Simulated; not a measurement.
# A bimetallic surface: Pt on Al(100), under the top layer, both faces, part 2 of 4

How do strain and neighbours shift the levels in Pt on Al(100), under the top layer, both faces? Spin–orbit coupling is left out of the bands throughout.

DFT, PBEsol, plane-wave PAW, default files, scalar-relativistic.

So far, work function, upper face (eV): step 2 (the clean face) 4.33; step 3 (relaxation) 4.80.

### Step 4. Layer-resolved bands, DOS and potential

This is the main run. States are solved along the surface zone's path and weighed by where they lie along the normal, since photoemission sees the top layers. The cell holds 4 small cells, so the bands are unfolded.

Contents of input.yaml:

```yaml
crystal:
  lattice:
    - [5.713422792, 0.0, 0.0]
    - [0.0, 5.713422792, 0.0]
    - [0.0, 0.0, 22.08]
  atoms:
    - { symbol: Al, position: [0.0, 0.0, 0.6585953394] }
    - { symbol: Al, position: [0.5, 0.0, 0.6585953394] }
    - { symbol: Al, position: [0.0, 0.5, 0.6585953394] }
    - { symbol: Al, position: [0.5, 0.5, 0.6585953394] }
    - { symbol: Pt, position: [0.25, 0.25, 0.5764134223] }
    - { symbol: Pt, position: [0.75, 0.25, 0.5764134223] }
    - { symbol: Pt, position: [0.25, 0.75, 0.5764134223] }
    - { symbol: Pt, position: [0.75, 0.75, 0.5764134223] }
    - { symbol: Al, position: [0.0, 0.0, 0.5] }
    - { symbol: Al, position: [0.5, 0.0, 0.5] }
    - { symbol: Al, position: [0.0, 0.5, 0.5] }
    - { symbol: Al, position: [0.5, 0.5, 0.5] }
    - { symbol: Pt, position: [0.25, 0.25, 0.4235865777] }
    - { symbol: Pt, position: [0.75, 0.25, 0.4235865777] }
    - { symbol: Pt, position: [0.25, 0.75, 0.4235865777] }
    - { symbol: Pt, position: [0.75, 0.75, 0.4235865777] }
    - { symbol: Al, position: [0.0, 0.0, 0.3414046606] }
    - { symbol: Al, position: [0.5, 0.0, 0.3414046606] }
    - { symbol: Al, position: [0.0, 0.5, 0.3414046606] }
    - { symbol: Al, position: [0.5, 0.5, 0.3414046606] }
kpoints:
  mp_grid: { grid: [8, 8, 1] }
scf:
  occupations: { method: fermi_dirac, width: 0.05 }
  n_extra_bands: 19
hamiltonian:
  xc: pbesol
  pseudopotentials: { kind: paw }
output:
  forces: true
  write_potential: true
  volumetric_format: []
  dos:
    projected:
      site_lists:
        layer_1: [3, 2, 1, 0]
        layer_2: [4, 5, 6, 7]
        layer_3: [8, 9, 10, 11]
        other_layers: [12, 13, 14, 15, 16, 17, 18, 19]
    de: 0.05
    e_range: [-30, 12]
    method: { smearing: { sigma: 0.15, scheme: gaussian } }
  eigenstates:
    kpoints:
      - [0.0, 0.0, 0.0]
      - [-0.07142857, -0.07142857, 0.0]
      - [-0.14285714, -0.14285714, 0.0]
      - [-0.21428571, -0.21428571, 0.0]
      - [-0.28571429, -0.28571429, 0.0]
      - [-0.35714286, -0.35714286, 0.0]
      # [... 24 more points ...]
      - [0.0, -0.2, 0.0]
      - [0.0, -0.1, 0.0]
    e_range: [-8.0, 4.0]
    unfold:
      supercell_matrix: [[2, 0, 0], [0, 2, 0], [0, 0, 1]]
      layers:
        axis: 3
        edges: [0.160246, 0.442689, 0.442789, 0.557209, 0.557309, 0.839753]
```

On the command line:

```bash
$ dft run input.yaml --threads 4 --pin off --max-ram 14336MiB --backend cpu --events-out ev --progress --plain --runs-dir out
```

Numbers of over 12 decimals in the logs are rounded to 6 here.

What it wrote:

```text
[...]
Crystal: 20 atoms, lattice volume = 720.762 Å³
Basis set: ecut = 420 eV, 14181 PW (Γ), exchange–correlation on 80×80×300 points (8 copies of the dense FFT grid, shifted against one another)
Bands: 109, of which v1, the nominal top of the filled ones, is band 90 counted from 1 (89 counted from 0)
Symmetry: 64 space group operations
[...]
k-points: 15 of 64
[...]
SCF iter   1: F=—  HF=-105373.173601 eV  |F-HF|=—  |Δ(HF+E_count)|=         —  Δρ=4.55e-3  dr2=1.38e0  ethr=1.77e-3  ⟨swp⟩=10.3  Hψ=8169  notcnv=0  defer=39
[...]
SCF iter   7: F=-105373.102967 eV  HF=-105373.102967 eV  |F-HF|=3.92e-8  |Δ(HF+E_count)|=   2.15e-7  Δρ=2.46e-6  dr2=8.09e-8  ethr=5.56e-11  ⟨swp⟩=31.8  Hψ=16955  notcnv=0
SCF 1 converged in 7 iterations: F = -105373.102967 eV  dr2 = 8.09e-8
[...]
SCF converged after 7 iterations
Free energy (F): -105373.102967 eV
[...]
Internal energy: -105372.971029 eV  (E = F + TS)
E sigma→0 (E₀):  -105373.036998 eV
Entropy (-TS):   -0.131938 eV (-6.597 meV/atom)
Fermi energy:    3.553666 eV
[...]
--- Forces (eV/Å), atoms counted from 1 ---
  atom   1  Al     0.00000000    -0.00000000    -0.01898669
  atom   2  Al     0.00000000     0.00000000    -0.01898669
  atom   3  Al     0.00000000    -0.00000000    -0.01898669
  atom   4  Al     0.00000000    -0.00000000    -0.01898669
  atom   5  Pt    -0.00000000     0.00000000     0.00005803
  atom   6  Pt     0.00000000     0.00000000     0.00005803
  atom   7  Pt     0.00000000     0.00000000     0.00005803
  atom   8  Pt     0.00000000     0.00000000     0.00005803
  atom   9  Al     0.00000000     0.00000000    -0.00000000
  atom  10  Al     0.00000000    -0.00000000    -0.00000000
  atom  11  Al     0.00000000     0.00000000    -0.00000000
  atom  12  Al     0.00000000     0.00000000     0.00000000
  atom  13  Pt     0.00000000     0.00000000    -0.00005803
  atom  14  Pt     0.00000000    -0.00000000    -0.00005803
  atom  15  Pt     0.00000000     0.00000000    -0.00005803
  atom  16  Pt    -0.00000000     0.00000000    -0.00005803
  atom  17  Al     0.00000000     0.00000000     0.01898669
  atom  18  Al    -0.00000000     0.00000000     0.01898669
  atom  19  Al    -0.00000000     0.00000000     0.01898669
  atom  20  Al    -0.00000000     0.00000000     0.01898669
  max |Σ_I F_I| component: 1.20e-27 eV/Å
--- Band table (eV; the first three rows and the last of 15) ---
  k-point 0: bands = [... 86 lower, 2.8454, 3.0889, 3.0889, 3.2643, 3.2643, 3.4263, 3.4893, 3.4893, ... 15 higher]
  k-point 1: bands = [... 86 lower, 2.9898, 3.1186, 3.1681, 3.1707, 3.2628, 3.3757, 3.5195, 3.5976, ... 15 higher]
  k-point 2: bands = [... 86 lower, 3.0358, 3.2268, 3.2522, 3.3857, 3.5304, 3.6131, 3.6557, 3.6960, ... 15 higher]
  k-point 14: bands = [... 86 lower, 2.3381, 2.3381, 4.5160, 4.5160, 4.5160, 4.5160, 5.5827, 5.5827, ... 15 higher]
```

Run time: 64 s. Hardware: 4 threads of Arm Neoverse V2, shared host; peak memory 2.8 GiB.

Numbers from this step:

| Item | Value |
| --- | --- |
| free energy | -105373.1030 eV |
| energy at zero smearing | -105373.0370 eV |
| smearing term TS | 0.1319 eV |
| Fermi energy | 3.554 eV |
| share of occupied states in no projected shell | 0.0129 of the occupied states in the window |
| DOS at the Fermi level | 15.45 states/eV/cell |
| work function, upper face | 4.776 eV |
| work function, lower face | 4.776 eV |

A(k,E), total over k along the path and E. Zero: Fermi level.

Ten even steps from '0' (0.0 eV⁻¹) to '9' (6.6 eV⁻¹), each cell a mean:
```
36434532210000000120200122100012573
96442003100000000002144100000012259
10002020400000000020100000001200211
44421402020000000001000222221022034
22032040002000000013100000000200232
01220202000200000210400000002122300
02214000200020002000042000133213110
51230200020002220001224456654464345
44001020002200000121001443210211324
02201002000022122100022000002021020
42220200221001210002200000020200224
03430020001476667620000000212002320
11155102204311222376333335420123211
11226621374678776334775543244435211
00001577754321113532237765310140000
00000056221000000023332335444400000
22322212410000000002332101433323322
44454477673000000143223222124234444
00123300135765456633432222231221100
44432200001234443321012244544764444
22222332000001110000000210012123222
32222012222100000122224201232222223
```
Columns: k along the path (Å⁻¹) from 0 to 3.75; rows upwards: E (eV) from -7.7 to 3.7.

A(k,E), top over k along the path and E. Zero: Fermi level.

Ten even steps from '_' (0.00 eV⁻¹) to '@' (2.81 eV⁻¹), each cell a mean:
```
::++==--==--::::::..______________..::__::____..::::..________..==**::
@@++----..____--..____________________::..----..____________..::..++@@
..______::__::__--__________________..__..______________..::____::....
======....==__::__..__________________..______........::____::::__--==
....__--::__==______..________________--__________________::____..::..
__..::::__::__::______..__________....__--______________::..::::::____
__::::..==______::______..______..________==::______..----::..::..____
==..::--__::______::______......______..::::++++++**##++====++==--====
++==____..__::______::::__________..::..____..====--::..__::....--::++
__::::__..____::________::::..::::..______..::__________::__::..__::__
--..::..__::____..::..____..::..______..::____________::__::____::::--
__::==--____::______..==##**++**##**::______________::..::____::::::__
......====..__::..__++--....::....--****::::::::::==--::__..::--::....
......::++**::..--##==++++******==::::--##**======--..--==--::==......
________..++******==----::..__..::==::..::--******==--..__..==________
____________++**::::..______________..----::..::--==--==----__________
....::..::::..::==..__________________::::::..____..--::----::::::....
========----++++++**--____________..==--..::::::::....::==::------====
______..::::____..::++****++==++****--------::::::::::--..::....______
::::::::::::________..::--======--::::..____::::====++==++++==::::::::
::::::::::----::__________......______________::..______..__..::::::::
::::::....__..::..::....____________..::::::==..____............::::::
```
Columns: k along the path (Å⁻¹) from 0 to 3.75; rows upwards: E (eV) from -7.7 to 3.7.

A(k,E), middle over k along the path and E. Zero: Fermi level.

Ten even steps from '_' (0.00 eV⁻¹) to '@' (1.70 eV⁻¹), each cell a mean:
```
--++--::--**==::__::______________::____::__________________..====++--
++==--==++____......________________......++==______________..::--++++
..____....______==__________________::__..______________..::____..__..
======::__::__::__::__________________::______::::::::::..__....__::==
--::__....__--______::______________..--__________________..____::==--
__..::..__::__..______::__________::..__--______________..__..::--____
__..::..--______..______::______::________--::________........--______
==....--__..______..______::--::____________..::::::----::--==::::--==
..::____..__..______..______________..________::::::....__::__..::....
__..::__..____..________..______..________....__________::__....__..__
**::....__::____..::..______..________::::____________::__::____..--**
..--==::____::______..--============::______________::..::____::----..
......==--____::::__::....::--::::--====----------++==::__..::::::....
....::--++++::__::++++##%%@@@@@@##==--==++++==++++--..====--::==::....
________::==**++**++++++--::..::--**==::::::++++++==--..__..==________
..__________--==::--::______________::--::::::::--==--======________..
==++++::::::..::--____________________::====::..__..++----::::--++++==
++++++**++**@@@@##++::______________--==----==--::::..::--::--++==++++
......==++++..__..::==++==--::--====::::--::::::......::..::----......
%%%%%%==::..__________::::------::::....____....::::::::::%%%%##%%%%%%
....::::....::..____________..________________..______..**..::::::....
::::::====______..::::..__________..::::::::----..::**%%**++==--::::::
```
Columns: k along the path (Å⁻¹) from 0 to 3.75; rows upwards: E (eV) from -7.7 to 3.7.

Peaks of A(k,E) at the labelled points: for each region the eleven nearest the zero at most, each over 6 % of that point's highest, less those above the energy where the solved bands run out; weight and spread sum the levels within three half widths or 0.3 eV, so near peaks share levels. Peaks of the spectral function, the first 40 of 92 rows:

```
point  weight on  E (eV)  A (1/eV)  weight near the peak  rms spread of levels (eV)
    M      total   -5.32     8.041                     2                          0
    M      total    -4.7     4.145                     1                          0
    M      total   -3.04     4.016                     1                          0
    M      total   -1.86     7.989                     2                          0
    M      total   -0.76     8.068                     2                      0.006
    M      total   -0.06     8.102                     2                          0
    M      total    1.24     4.145                     1                          0
    M      total       2     5.377                     2                      0.063
    M      total     2.1     5.375                     2                      0.063
    M      total    3.04     12.57                     4                      0.047
    M      total    3.34     5.009                     3                      0.132
    M        top   -6.36     2.087                 0.513                          0
    M        top   -5.32     2.946                 0.736                          0
    M        top    -4.7     1.031                 0.244                          0
    M        top   -3.04     1.469                 0.366                          0
    M        top   -1.86     2.682                  0.67                          0
    M        top   -0.76      3.68                 0.916                      0.006
    M        top   -0.06     3.106                 0.765                          0
    M        top    1.24     1.353                 0.324                          0
    M        top    1.98     2.256                 0.733                       0.06
    M        top    3.04     5.363                 1.738                      0.047
    M        top    3.34     1.678                 1.142                      0.124
    M     middle   -6.36     3.893                 0.971                          0
    M     middle   -5.32     2.138                 0.525                          0
    M     middle    -4.7     2.082                 0.513                          0
    M     middle   -3.04     1.076                 0.267                          0
    M     middle   -1.86     2.622                  0.66                          0
    M     middle   -0.76     0.699                 0.165                      0.006
    M     middle   -0.06     1.884                 0.468                          0
    M     middle    1.24     1.438                 0.353                          0
    M     middle     2.1     2.014                 0.534                      0.037
    M     middle    3.06     1.868                 0.899                      0.155
    M     middle    3.34     1.651                 0.716                      0.139
    Γ      total    -6.7     4.236                     1                          0
    Γ      total    -6.2     8.826                     3                      0.077
    Γ      total   -6.06     5.737                     3                      0.077
    Γ      total   -3.48     8.303                     2                          0
    Γ      total   -3.08     8.326                     2                          0
    Γ      total   -2.42     4.534                     1                          0
    Γ      total   -2.06     7.843                     2                       0.02
```

The DOS has structure finer than the step of the table below, so its rows give means over 0.5 eV, whole bins alone (the curve runs from -13.4 to 3.48 eV). Peaks (eV: height): total -7.53: 15.7, -5.62: 23.8, -4.33: 20.5, -3.33: 31.6; Pt 5d -7.53: 7.02, -5.62: 18.1, -4.33: 16.1, -3.33: 27.0; Al 3p 0.07: 6.66, 0.57: 5.64, 1.07: 5.46, 3.17: 6.07; Al 3s -7.62: 4.38, -5.83: 2.19, -0.33: 2.63, 3.08: 3.31; Pt 6s -9.72: 1.09, -7.53: 0.990, 2.38: 1.03, 3.17: 2.36.

* holds the states left over by the projection beside any projected weight of its own. Table of DOS by E, zero at the Fermi level; means over each step; values in states/eV/cell:

| E (eV) | total | Pt 5d | Al 3p | Al 3s | Pt 6s | Pt 6p* |
| --- | --- | --- | --- | --- | --- | --- |
| -12.5 | 0 | 0 | 0 | 0 | 0 | 0 |
| -12.0 | 0.0137 | 0 | 0.00112 | 0.00520 | 0.00738 | 4.2e-5 |
| -11.5 | 0.810 | 0.00171 | 0.102 | 0.293 | 0.411 | 0.00327 |
| -11.0 | 1.27 | 0.0102 | 0.275 | 0.415 | 0.560 | 0.00820 |
| -10.5 | 1.29 | 0.0274 | 0.382 | 0.386 | 0.487 | 0.0118 |
| -10.0 | 2.07 | 0.0746 | 0.679 | 0.580 | 0.719 | 0.0179 |
| -9.5 | 2.77 | 0.148 | 1.00 | 0.727 | 0.861 | 0.0284 |
| -9.0 | 3.05 | 0.291 | 1.16 | 0.756 | 0.806 | 0.0368 |
| -8.5 | 3.28 | 0.538 | 1.21 | 0.778 | 0.715 | 0.0421 |
| -8.0 | 5.96 | 1.52 | 1.58 | 2.08 | 0.708 | 0.0789 |
| -7.5 | 12.4 | 5.28 | 2.69 | 3.53 | 0.821 | 0.125 |
| -7.0 | 8.68 | 4.49 | 2.07 | 1.41 | 0.638 | 0.0704 |
| -6.5 | 11.4 | 7.14 | 2.13 | 1.63 | 0.436 | 0.0864 |
| -6.0 | 16.8 | 12.1 | 2.15 | 1.88 | 0.506 | 0.172 |
| -5.5 | 21.3 | 16.6 | 2.91 | 1.09 | 0.481 | 0.252 |
| -5.0 | 16.9 | 13.5 | 2.45 | 0.230 | 0.524 | 0.235 |
| -4.5 | 15.7 | 12.4 | 2.76 | 0.177 | 0.163 | 0.240 |
| -4.0 | 14.3 | 11.1 | 2.51 | 0.250 | 0.283 | 0.232 |
| -3.5 | 26.8 | 22.7 | 2.53 | 0.658 | 0.586 | 0.358 |
| -3.0 | 21.3 | 17.8 | 2.33 | 0.677 | 0.223 | 0.326 |
| -2.5 | 10.9 | 7.30 | 2.48 | 0.637 | 0.164 | 0.298 |
| -2.0 | 7.50 | 3.61 | 2.65 | 0.794 | 0.236 | 0.212 |
| -1.5 | 5.78 | 2.02 | 2.41 | 0.802 | 0.320 | 0.221 |
| -1.0 | 5.35 | 1.29 | 2.73 | 0.782 | 0.333 | 0.214 |
| -0.5 | 9.21 | 2.59 | 4.31 | 1.57 | 0.422 | 0.311 |
| 0.0 | 13.8 | 4.51 | 6.01 | 2.09 | 0.745 | 0.443 |
| 0.5 | 9.30 | 2.21 | 4.95 | 1.37 | 0.365 | 0.416 |
| 1.0 | 7.67 | 1.26 | 4.29 | 1.47 | 0.217 | 0.435 |
| 1.5 | 6.75 | 0.836 | 3.83 | 1.19 | 0.247 | 0.652 |
| 2.0 | 6.01 | 0.592 | 2.91 | 1.20 | 0.707 | 0.599 |
| 2.5 | 2.97 | 0.294 | 1.22 | 0.329 | 0.826 | 0.305 |
| 3.0 | 10.7 | 1.09 | 4.36 | 2.43 | 1.76 | 1.08 |

Sums over each group's atoms; a table of it gives point samples, which can step over narrow peaks. DOS of the group against E, zero at the Fermi level; 7 of 10 lines; values in states/eV:

| E (eV) | layer 2: Pt 5d | other layers: Pt 5d | layer 3: Al 3p | layer 1: Al 3p | other layers: Al 3p | layer 1: Al 3s | other layers: Al 3s |
| --- | --- | --- | --- | --- | --- | --- | --- |
| -12 | 0 | 0 | 3.5e-6 | 2.3e-5 | 2.3e-5 | 2.8e-5 | 2.8e-5 |
| -11 | 0.00476 | 0.00476 | 0.146 | 0.0558 | 0.0558 | 0.0379 | 0.0379 |
| -10 | 0.0316 | 0.0316 | 0.429 | 0.0929 | 0.0929 | 0.147 | 0.147 |
| -9 | 0.150 | 0.150 | 0.740 | 0.215 | 0.215 | 0.164 | 0.164 |
| -8 | 0.651 | 0.651 | 0.740 | 0.308 | 0.308 | 0.498 | 0.498 |
| -7 | 2.16 | 2.16 | 0.690 | 0.701 | 0.701 | 0.598 | 0.598 |
| -6 | 6.05 | 6.05 | 1.24 | 0.394 | 0.394 | 0.756 | 0.756 |
| -5 | 6.31 | 6.31 | 0.872 | 0.764 | 0.764 | 0.0621 | 0.0621 |
| -4 | 4.82 | 4.82 | 0.967 | 0.800 | 0.800 | 0.127 | 0.127 |
| -3 | 8.90 | 8.90 | 0.924 | 0.695 | 0.695 | 0.282 | 0.282 |
| -2 | 1.55 | 1.55 | 0.620 | 0.870 | 0.870 | 0.349 | 0.349 |
| -1 | 0.528 | 0.528 | 0.291 | 1.11 | 1.11 | 0.278 | 0.278 |
| 0 | 2.65 | 2.65 | 1.37 | 2.54 | 2.54 | 0.852 | 0.852 |
| 1 | 0.686 | 0.686 | 1.44 | 1.67 | 1.67 | 0.556 | 0.556 |
| 2 | 0.312 | 0.312 | 0.964 | 1.15 | 1.15 | 0.487 | 0.487 |
| 3 | 0.608 | 0.608 | 0.838 | 1.95 | 1.95 | 0.473 | 0.473 |

This run's widths, added to any smearing of the DOS itself: Gaussian 0.3 eV, Lorentzian 0.1 eV plus 0.05 an eV of depth. Intensity against binding energy, zero at the Fermi level; values in % of the maximum within 13 eV:

| binding energy (eV) | 21.2 eV | 40.8 eV | 150 eV | 1486.7 eV | 9251.7 eV |
| --- | --- | --- | --- | --- | --- |
| -1.0 | 0.815 | 0.862 | 1.58 | 0.832 | 0.836 |
| -0.5 | 1.36 | 1.48 | 3.24 | 1.40 | 1.40 |
| 0.0 | 12.8 | 14.7 | 43.5 | 13.4 | 13.5 |
| 0.5 | 14.2 | 17.0 | 57.5 | 15.0 | 15.0 |
| 1.0 | 9.18 | 10.9 | 36.0 | 9.62 | 9.75 |
| 1.5 | 13.0 | 14.5 | 37.0 | 13.4 | 13.6 |
| 2.0 | 21.6 | 22.9 | 43.0 | 21.9 | 21.9 |
| 2.5 | 40.0 | 40.8 | 53.7 | 40.2 | 40.0 |
| 3.0 | 79.8 | 80.0 | 83.3 | 79.8 | 79.6 |
| 3.5 | 94.0 | 94.0 | 94.4 | 94.0 | 94.1 |
| 4.0 | 59.7 | 60.1 | 65.7 | 59.7 | 59.7 |
| 4.5 | 58.9 | 59.4 | 65.3 | 58.8 | 58.7 |
| 5.0 | 62.7 | 62.9 | 67.1 | 62.7 | 63.0 |
| 5.5 | 69.2 | 69.6 | 78.0 | 69.7 | 69.7 |
| 6.0 | 54.2 | 54.9 | 69.8 | 55.0 | 55.0 |
| 6.5 | 36.2 | 37.3 | 57.1 | 37.1 | 37.2 |
| 7.0 | 25.6 | 26.9 | 50.0 | 26.7 | 27.0 |
| 7.5 | 22.0 | 23.5 | 52.6 | 23.6 | 24.0 |
| 8.0 | 11.5 | 12.5 | 33.4 | 12.8 | 13.4 |
| 8.5 | 5.66 | 6.20 | 18.8 | 6.53 | 7.39 |
| 9.0 | 3.44 | 3.88 | 14.4 | 4.22 | 5.20 |
| 9.5 | 2.31 | 2.67 | 11.8 | 3.04 | 4.06 |
| 10.0 | 1.60 | 1.86 | 8.84 | 2.23 | 3.16 |
| 10.5 | 1.11 | 1.26 | 5.95 | 1.61 | 2.36 |
| 11.0 | 0.801 | 0.929 | 4.54 | 1.27 | 1.95 |
| 11.5 | - | 0.693 | 3.08 | 0.933 | 1.42 |
| 12.0 | - | 0.508 | 1.59 | 0.599 | 0.788 |
| 12.5 | - | 0.407 | 1.01 | 0.445 | 0.528 |
| 13.0 | - | 0.343 | 0.755 | 0.364 | 0.412 |

[end of part 2 of 4]

[Logs are printed without paths, hosts, clocks, repeated set-up lines and the standing remarks that a program may print on its own settings, such as how far it seeks lower states.]

[Hosts, paths, dates, database ids (printed as entryN), source tags and the programs' standing remarks are cut or masked in the printed files.]

[Maps of the electrostatic potential energy from the program leave out the sawtooth potential of an applied field or a dipole correction, so their vacuum need not be flat; work functions include it.]
